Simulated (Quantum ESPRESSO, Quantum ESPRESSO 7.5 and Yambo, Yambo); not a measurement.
**WSe2: Bethe-Salpeter spectra with Yambo**

Aim: follow the lowest exciton of WSe2 as the mesh is refined.

Program: Quantum ESPRESSO 7.5 and Yambo 5.3.0. Level of theory: PBE and many-body steps on it, plane waves. Results are calculated unless marked as measured.

This is a report of a sequence of runs, with most program output left out.

## Step 1: Starting point

The cell holds 3 atoms: 1 W and 2 Se. Its edges and angles: a = 3.322 Å, b = 3.322 Å, c = 16.000 Å, α = 90.0°, β = 90.0°, γ = 120.0°. Vacuum lies along c.

The structure was relaxed with PBE. The runs that relaxed it are not among those shown. Spin-orbit coupling is left out unless a step names it.

## Step 2: Empty states on the mesh, 6×6×1 mesh, 102 bands

This step: Quantum ESPRESSO 7.5; DFT, PBE, plane waves, norm-conserving pseudopotentials.

The sums over transitions need many empty states on a uniform mesh; this step solves for them.

Input file pw.in:

```
&control
  calculation = 'nscf'
  prefix = 'x'
  outdir = 'o'
  pseudo_dir = 'pseudo'
/
&system
  ibrav = 0
  nat = 3
  ntyp = 2
  ecutwfc = 104.0
  nbnd = 102
  force_symmorphic = .true.
/
&electrons
  conv_thr = 1e-9
  electron_maxstep = 80
  diago_full_acc = .true.
  diago_thr_init = 5e-6
/
ATOMIC_SPECIES
  W 183.84 W.upf
  Se 78.971 Se.upf
CELL_PARAMETERS angstrom
  3.3222559207 -0.0000000002 0.0000000000
  -1.6611279602 2.8771580253 0.0000000000
  0.0000000000 0.0000000000 16.0000000000
ATOMIC_POSITIONS crystal
  W 0.3333333333 0.6666666667 0.5000000000
  Se 0.6666666667 0.3333333333 0.6049054918
  Se 0.6666666667 0.3333333333 0.3950945082
K_POINTS automatic
  6 6 1 0 0 0
```

Run with:

```sh
$ OMP_NUM_THREADS=1 mpirun -n 8 pw.x -nk 4 -in pw.in > pw.out
```

The job ended after 22 s (8 MPI ranks of Arm Neoverse V1, shared host; peak memory 1.2 GiB; 2.9 min of CPU time).

This step gave:

```yaml
gap: 1.543 eV
k_of_the_valence_top: 0.3333, 0.3333, 0
k_of_the_conduction_bottom: 0.3333, 0.3333, 0
least_direct_gap: 1.543 eV
k_points_computed: 7
lowest_point_of_the_top_converged_band_above_the_valence_top: 31.69 eV
```

On this mesh the gap is 1.543 eV.

The density comes from a self-consistent run that is not shown.

## Step 3: Conversion and set-up

This step: Yambo 5.3.0; conversion and set-up on PBE, plane waves, norm-conserving pseudopotentials.

The states are converted to the many-body program's format and the q mesh is built.

Run with:

```sh
$ (cd o/x.save; p2y > p2y.log; mv SAVE ../..); yambo > setup.log
```

## Step 4: Screening and self-energy, 6×6×1 mesh, 102 bands, screening to 108.8 eV

G0W0 replaces the xc potential by the self-energy, built once from these orbitals. Only a window of levels is corrected, while the sums run over the empty bands that the input names.

This step: G0W0 on PBE, plane waves, norm-conserving pseudopotentials.

Input file gw1.in:

```
HF_and_locXC
gw0
dyson
ppa
em1d
rim_cut
rim_w
RandQpts= 3000000
RandGvec= 100 RL
CUTGeo= "slab z"
RandGvecW= 9 RL
EXXRLvcs= 104 Ry
VXCRLvcs= 416 Ry
Chimod= "HARTREE"
% BndsRnXp
 1 | 102 |
%
NGsBlkXp= 8 Ry
% LongDrXp
 1 | 1 | 0 |
%
% GbndRnge
 1 | 102 |
%
DysSolver= "n"
ExtendOut
PPAPntXp= 27.21138 eV
% QPkrange
 7 | 7 | 30 | 33 |
 1 | 1 | 30 | 33 |
%
```

Run with:

```sh
$ OMP_NUM_THREADS=2 mpirun -n 4 yambo -F gw1.in -J gw1 -C gw1 > gw1.log
```

This step gave:

```yaml
g0w0_gap_on_the_points_computed: 2.446 eV
starting_gap_on_the_mesh: 1.543 eV
k_of_the_valence_top: 0.3333, 0.3333, 0
k_of_the_conduction_bottom: 0.3333, 0.3333, 0
least_direct_g0w0_gap_on_the_computed_points: 2.446 eV
```

The gap on the mesh goes from 1.54 eV to 2.45 eV, a correction of +0.90 eV.

The gap opens by 0.903 eV; the next steps shift the empty bands rigidly by 0.903 eV.

## Step 5: Empty states on the mesh, 6×6×1 mesh, 49 bands

This step: Quantum ESPRESSO 7.5; DFT, PBE, plane waves, norm-conserving pseudopotentials.

Changes to pw.in since step 2:

```diff
@@ -11,3 +11,3 @@
   ecutwfc = 104.0
-  nbnd = 102
+  nbnd = 49
   force_symmorphic = .true.
```

Run with:

```sh
$ OMP_NUM_THREADS=1 mpirun -n 8 pw.x -nk 4 -in pw.in > pw.out
```

Wall time 8 s (8 MPI ranks); peak memory 0.85 GiB.

This step gave:

- gap: 1.543 eV
- k of the valence top: 0.3333, 0.3333, 0
- k of the conduction bottom: 0.3333, 0.3333, 0
- least direct gap: 1.543 eV
- k points computed: 7
- lowest point of the top converged band, above the valence top: 12.55 eV

On this mesh the gap is 1.543 eV.

## Step 6: Conversion and set-up

This step: Yambo 5.3.0; conversion and set-up on PBE, plane waves, norm-conserving pseudopotentials.

Run with:

```sh
$ (cd o/x.save; p2y > p2y.log; mv SAVE ../..); yambo > setup.log
```

## Step 7: Excitons

Optical absorption needs the electron-hole interaction, solved here in a basis of vertical transitions on the mesh.

This step: Bethe-Salpeter equation on PBE with a scissors shift, plane waves, norm-conserving pseudopotentials.

Input file bse2.in:

```
optics
bss
bse
em1s
dipoles
rim_cut
rim_w
RandQpts= 3000000
RandGvec= 100 RL
CUTGeo= "slab z"
RandGvecW= 9 RL
Chimod= "HARTREE"
BSKmod= "SEX"
BSEmod= "resonant"
BSSmod= "d"
BSENGexx= 20 Ry
BSENGBlk= 4 Ry
% BSEQptR
 1 | 1 |
%
% BSEBands
 29 | 36 |
%
% BEnRange
 0 | 5 | eV
%
% BDmRange
 0.05 | 0.05 | eV
%
BEnSteps= 101
% BLongDir
 1 | 0 | 0 |
%
% BndsRnXs
 23 | 49 |
%
NGsBlkXs= 4 Ry
% LongDrXs
 1 | 1 | 0 |
%
% KfnQP_E
 0.903 | 1.0 | 1.0 |
%
WRbsWF
FFTGvecs= 47 Ry
```

Run with:

```sh
$ OMP_NUM_THREADS=2 mpirun -n 4 yambo -F bse2.in -J bse2 -C bse2 > bse2.log
```

Numbers from this step:

```yaml
transitions_in_the_window: 540
direct_gap_of_the_transition_levels: 2.446 eV
lowest_state: 1.740 eV
first_strong_exciton_over_a_fiftieth_of_the_strongest_listed: 1.740 eV
binding_of_the_lowest_state_below_the_direct_gap: 0.7067 eV
```

The lowest state lies at 1.740 eV, 0.707 eV under the direct gap.

Lines within 3 meV are set at the lowest of them, and the highest group, which the list may cut short, is left out. Exciton lines, with heights relative to the strongest:

```
position (eV)  lines merged  strength, relative
        1.740             2                 100
        2.627             2                  21
        2.630             1                 0.0
        2.651             2                  82
        2.655             1                 0.9
        2.749             2                 5.0
        2.771             1                 0.0
        2.786             3                  19
        2.806             3                  31
        2.814             2                  41
        2.840             1                 0.0
        2.851             2                 0.0
        2.858             1                 0.0
```

Sheet polarisability (bohr); field along x; broadening 0.05 eV; transition window only. Limits: finite bands, cutoff and mesh; no spin-orbit coupling; exciton not shown settled in the k mesh. Im polarisability of the sheet against photon energy; read off at these points:

```
photon energy (eV)    BSE  no electron-hole interaction
              0.00  0.106                        0.0630
              0.15  0.120                        0.0688
              0.25  0.131                        0.0732
              0.40  0.151                        0.0807
              0.55  0.177                        0.0896
              0.70  0.212                         0.100
              0.80  0.243                         0.109
              0.95  0.309                         0.124
              1.10  0.416                         0.143
              1.20  0.533                         0.159
              1.35  0.877                         0.189
              1.50   1.95                         0.232
              1.60   4.86                         0.271
              1.75   39.7                         0.358
              1.90   4.16                         0.514
              2.05   1.76                         0.853
              2.15   1.56                          1.38
              2.30   1.98                          4.65
              2.45   4.17                          42.2
              2.55   11.6                          8.34
              2.65   46.0                          2.87
              2.70   30.1                          2.10
              2.80   48.1                          1.50
              2.85   43.6                          1.40
              2.95   12.3                          1.46
              3.10   5.44                          2.22
              3.25   20.4                          6.27
              3.40   22.2                          30.7
              3.50   29.3                          45.9
              3.55   32.8                          58.9
              3.65   26.3                          13.0
              3.80   17.6                          4.18
              3.90   43.6                          4.23
              4.05   13.3                          19.2
              4.20   5.28                          24.6
              4.30   11.0                          24.5
              4.45   13.5                          12.4
              4.60   9.99                          18.3
              4.75   2.75                          40.6
              4.85   4.54                          11.3
              5.00   5.83                          11.0
```

## Step 8: Triplet (no exchange term)

bse3.in, as its differences from bse2.in of step 7:

```diff
@@ -15,3 +15,3 @@
 BSSmod= "d"
-BSENGexx= 20 Ry
+BSENGexx= 1 RL
 BSENGBlk= 4 Ry
```

Run with:

```sh
$ OMP_NUM_THREADS=2 mpirun -n 4 yambo -F bse3.in -J bse3,bse2_W -C bse3 > bse3.log
```

The lowest triplet lies at 1.694 eV; without spin-orbit coupling triplets are dark, so no spectrum is read.

## Step 9: Empty states on the mesh, 9×9×1 mesh, 49 bands

This step: Quantum ESPRESSO 7.5; DFT, PBE, plane waves, norm-conserving pseudopotentials.

Changes to pw.in since step 5:

```diff
@@ -32,2 +32,2 @@
 K_POINTS automatic
-  6 6 1 0 0 0
+  9 9 1 0 0 0
```

Run with:

```sh
$ OMP_NUM_THREADS=1 mpirun -n 8 pw.x -nk 4 -in pw.in > pw.out
```

It took 11 s on 8 MPI ranks; peak memory 0.85 GiB.

This step gave:

* gap: 1.543 eV
* k of the valence top: 0.3333, 0.3333, 0
* k of the conduction bottom: 0.3333, 0.3333, 0
* least direct gap: 1.543 eV
* k points computed: 12
* lowest point of the top converged band, above the valence top: 12.55 eV

On this mesh the gap is 1.543 eV.

## Step 10: Conversion and set-up

This step: Yambo 5.3.0; conversion and set-up on PBE, plane waves, norm-conserving pseudopotentials.

Run with:

```sh
$ (cd o/x.save; p2y > p2y.log; mv SAVE ../..); yambo > setup.log
```

## Step 11: k mesh (9×9×1)

This step: Bethe-Salpeter equation on PBE with a scissors shift, plane waves, norm-conserving pseudopotentials.

bse4.in, as its differences from bse3.in of step 8:

```diff
@@ -15,3 +15,3 @@
 BSSmod= "d"
-BSENGexx= 1 RL
+BSENGexx= 20 Ry
 BSENGBlk= 4 Ry
@@ -21,3 +21,3 @@
 % BSEBands
- 29 | 36 |
+ 29 | 35 |
 %
```

Run with:

```sh
$ OMP_NUM_THREADS=2 mpirun -n 4 yambo -F bse4.in -J bse4 -C bse4 > bse4.log
```

Numbers from this step:

| Quantity | Value |
| --- | --- |
| transitions in the window | 972 |
| direct gap of the transition levels | 2.446 eV |
| lowest state | 1.805 eV |
| first strong exciton (over a fiftieth of the strongest listed) | 1.805 eV |
| binding of the lowest state below the direct gap | 0.6409 eV |

The lowest state lies at 1.805 eV, 0.641 eV under the direct gap.

The window of bands is narrower than in the first exciton run, so this row is not like for like with it.

## Step 12: Triplet (no exchange term)

bse5.in, as its differences from bse4.in of step 11:

```diff
@@ -15,3 +15,3 @@
 BSSmod= "d"
-BSENGexx= 20 Ry
+BSENGexx= 1 RL
 BSENGBlk= 4 Ry
```

Run with:

```sh
$ OMP_NUM_THREADS=2 mpirun -n 4 yambo -F bse5.in -J bse5,bse4_W -C bse5 > bse5.log
```

The lowest triplet lies at 1.778 eV; without spin-orbit coupling triplets are dark, so no spectrum is read.

## Step 13: Empty states on the mesh, 12×12×1 mesh, 49 bands

This step: Quantum ESPRESSO 7.5; DFT, PBE, plane waves, norm-conserving pseudopotentials.

Changes to pw.in since step 9:

```diff
@@ -32,2 +32,2 @@
 K_POINTS automatic
-  9 9 1 0 0 0
+  12 12 1 0 0 0
```

Run with:

```sh
$ OMP_NUM_THREADS=1 mpirun -n 8 pw.x -nk 4 -in pw.in > pw.out
```

It took 17 s on 8 MPI ranks; peak memory 0.85 GiB.

Numbers from this step:

```
gap                                                           : 1.543 eV
k of the valence top                                          : 0.3333, 0.3333, 0
k of the conduction bottom                                    : 0.3333, 0.3333, 0
least direct gap                                              : 1.543 eV
k points computed                                             : 19
lowest point of the top converged band, above the valence top : 12.41 eV
```

On this mesh the gap is 1.543 eV.

## Step 14: Conversion and set-up

This step: Yambo 5.3.0; conversion and set-up on PBE, plane waves, norm-conserving pseudopotentials.

Run with:

```sh
$ (cd o/x.save; p2y > p2y.log; mv SAVE ../..); yambo > setup.log
```

Hardware: 1 MPI rank.

## Step 15: k mesh (12×12×1)

This step: Bethe-Salpeter equation on PBE with a scissors shift, plane waves, norm-conserving pseudopotentials.

bse6.in, as its differences from bse5.in of step 12:

```diff
@@ -15,3 +15,3 @@
 BSSmod= "d"
-BSENGexx= 1 RL
+BSENGexx= 20 Ry
 BSENGBlk= 4 Ry
@@ -21,3 +21,3 @@
 % BSEBands
- 29 | 35 |
+ 29 | 36 |
 %
```

Run with:

```sh
$ OMP_NUM_THREADS=2 mpirun -n 4 yambo -F bse6.in -J bse6 -C bse6 > bse6.log
```

Numbers from this step:

```
transitions in the window                                      : 2160
direct gap of the transition levels                            : 2.446 eV
lowest state                                                   : 1.878 eV
first strong exciton (over a fiftieth of the strongest listed) : 1.878 eV
binding of the lowest state below the direct gap               : 0.5681 eV
```

The lowest state lies at 1.878 eV, 0.568 eV under the direct gap.

## Step 16: Triplet (no exchange term)

bse7.in, as its differences from bse6.in of step 15:

```diff
@@ -15,3 +15,3 @@
 BSSmod= "d"
-BSENGexx= 20 Ry
+BSENGexx= 1 RL
 BSENGBlk= 4 Ry
```

Run with:

```sh
$ OMP_NUM_THREADS=2 mpirun -n 4 yambo -F bse7.in -J bse7,bse6_W -C bse7 > bse7.log
```

The lowest triplet lies at 1.855 eV; without spin-orbit coupling triplets are dark, so no spectrum is read.

## Step 17: Empty states on the mesh, 15×15×1 mesh, 49 bands

This step: Quantum ESPRESSO 7.5; DFT, PBE, plane waves, norm-conserving pseudopotentials.

Changes to pw.in since step 13:

```diff
@@ -32,2 +32,2 @@
 K_POINTS automatic
-  12 12 1 0 0 0
+  15 15 1 0 0 0
```

Run with:

```sh
$ OMP_NUM_THREADS=1 mpirun -n 8 pw.x -nk 4 -in pw.in > pw.out
```

Wall time 23 s (8 MPI ranks); peak memory 0.85 GiB.

This step gave:

```
gap                                                           : 1.543 eV
k of the valence top                                          : 0.3333, 0.3333, 0
k of the conduction bottom                                    : 0.3333, 0.3333, 0
least direct gap                                              : 1.543 eV
k points computed                                             : 27
lowest point of the top converged band, above the valence top : 12.46 eV
```

On this mesh the gap is 1.543 eV.

## Step 18: Conversion and set-up

This step: Yambo 5.3.0; conversion and set-up on PBE, plane waves, norm-conserving pseudopotentials.

Run with:

```sh
$ (cd o/x.save; p2y > p2y.log; mv SAVE ../..); yambo > setup.log
```

Hardware: 1 MPI rank.

## Step 19: k mesh (15×15×1)

This step: Bethe-Salpeter equation on PBE with a scissors shift, plane waves, norm-conserving pseudopotentials.

bse8.in, as its differences from bse7.in of step 16:

```diff
@@ -15,3 +15,3 @@
 BSSmod= "d"
-BSENGexx= 1 RL
+BSENGexx= 20 Ry
 BSENGBlk= 4 Ry
@@ -21,3 +21,3 @@
 % BSEBands
- 29 | 36 |
+ 29 | 35 |
 %
```

Run with:

```sh
$ OMP_NUM_THREADS=2 mpirun -n 4 yambo -F bse8.in -J bse8 -C bse8 > bse8.log
```

Numbers from this step:

| Quantity | Value |
| --- | --- |
| transitions in the window | 2700 |
| direct gap of the transition levels | 2.446 eV |
| lowest state | 1.932 eV |
| first strong exciton (over a fiftieth of the strongest listed) | 1.932 eV |
| binding of the lowest state below the direct gap | 0.5148 eV |

The lowest state lies at 1.932 eV, 0.515 eV under the direct gap.

Sheet polarisability (bohr); field along x; broadening 0.05 eV; transition window only. Limits: finite bands, cutoff and mesh; no spin-orbit coupling; exciton not shown settled in the k mesh. Table of Im polarisability of the sheet by photon energy; read off at these points:

```
photon energy (eV)     BSE  no electron-hole interaction
              0.00  0.0860                        0.0536
              0.15  0.0957                        0.0582
              0.25   0.103                        0.0616
              0.40   0.116                        0.0673
              0.55   0.133                        0.0740
              0.70   0.153                        0.0818
              0.80   0.170                        0.0878
              0.95   0.201                        0.0982
              1.10   0.244                         0.111
              1.20   0.284                         0.121
              1.35   0.370                         0.139
              1.50   0.523                         0.163
              1.60   0.718                         0.183
              1.75    1.57                         0.224
              1.90    11.3                         0.285
              2.05    4.09                         0.392
              2.15    6.37                         0.528
              2.25    16.7                         0.829
              2.30    7.98                          1.18
              2.45    3.81                          7.43
              2.55    6.51                          2.45
              2.70    34.3                          4.79
              2.75    51.6                          10.7
              2.85    30.0                          11.2
              2.95    20.4                          3.39
              3.10    19.8                          4.32
              3.25    23.0                          10.3
              3.30    29.4                          13.1
              3.40    16.5                          27.4
              3.50    11.6                          34.8
              3.65    12.6                          21.7
              3.80    22.3                          14.7
              3.85    38.6                          18.3
              3.90    32.2                          15.7
              4.05    9.93                          16.2
              4.20    14.0                          20.3
              4.30    22.4                          14.1
              4.45    10.9                          15.9
              4.60    8.19                          15.4
              4.75    7.38                          12.7
              4.85    7.33                          25.4
              5.00    6.20                          19.0
```

The window of bands is narrower than in the first exciton run, so this row is not like for like with it.

## Step 20: Triplet (no exchange term)

bse9.in, as its differences from bse8.in of step 19:

```diff
@@ -15,3 +15,3 @@
 BSSmod= "d"
-BSENGexx= 20 Ry
+BSENGexx= 1 RL
 BSENGBlk= 4 Ry
```

Run with:

```sh
$ OMP_NUM_THREADS=2 mpirun -n 4 yambo -F bse9.in -J bse9,bse8_W -C bse9 > bse9.log
```

The lowest triplet lies at 1.908 eV; without spin-orbit coupling triplets are dark, so no spectrum is read.

## Step 21: Empty states on the mesh, 18×18×1 mesh, 49 bands

This step: Quantum ESPRESSO 7.5; DFT, PBE, plane waves, norm-conserving pseudopotentials.

Changes to pw.in since step 17:

```diff
@@ -32,2 +32,2 @@
 K_POINTS automatic
-  15 15 1 0 0 0
+  18 18 1 0 0 0
```

Run with:

```sh
$ OMP_NUM_THREADS=1 mpirun -n 8 pw.x -nk 4 -in pw.in > pw.out
```

Elapsed: 31 s, on 8 MPI ranks; peak memory 0.85 GiB; 4.2 min of CPU time.

This step gave:

```yaml
gap: 1.543 eV
k_of_the_valence_top: 0.3333, 0.3333, 0
k_of_the_conduction_bottom: 0.3333, 0.3333, 0
least_direct_gap: 1.543 eV
k_points_computed: 37
lowest_point_of_the_top_converged_band_above_the_valence_top: 12.42 eV
```

On this mesh the gap is 1.543 eV.

## Step 22: Conversion and set-up

This step: Yambo 5.3.0; conversion and set-up on PBE, plane waves, norm-conserving pseudopotentials.

Run with:

```sh
$ (cd o/x.save; p2y > p2y.log; mv SAVE ../..); yambo > setup.log
```

(Continued in part 2 of 2.)

[Paths, hosts, dates, memory and timing lines, banners, echoed tables and standing remarks are left out of the program output.]

[Logs are printed without paths, hosts, clocks, repeated set-up lines and the standing remarks that a program may print on its own settings, such as how far it seeks lower states.]

[Runs of the session that timed out or met a known fault of the program may be left out.]

[Hosts, paths, dates, database ids (printed as entryN), source tags and the programs' standing remarks are cut or masked in the printed files.]
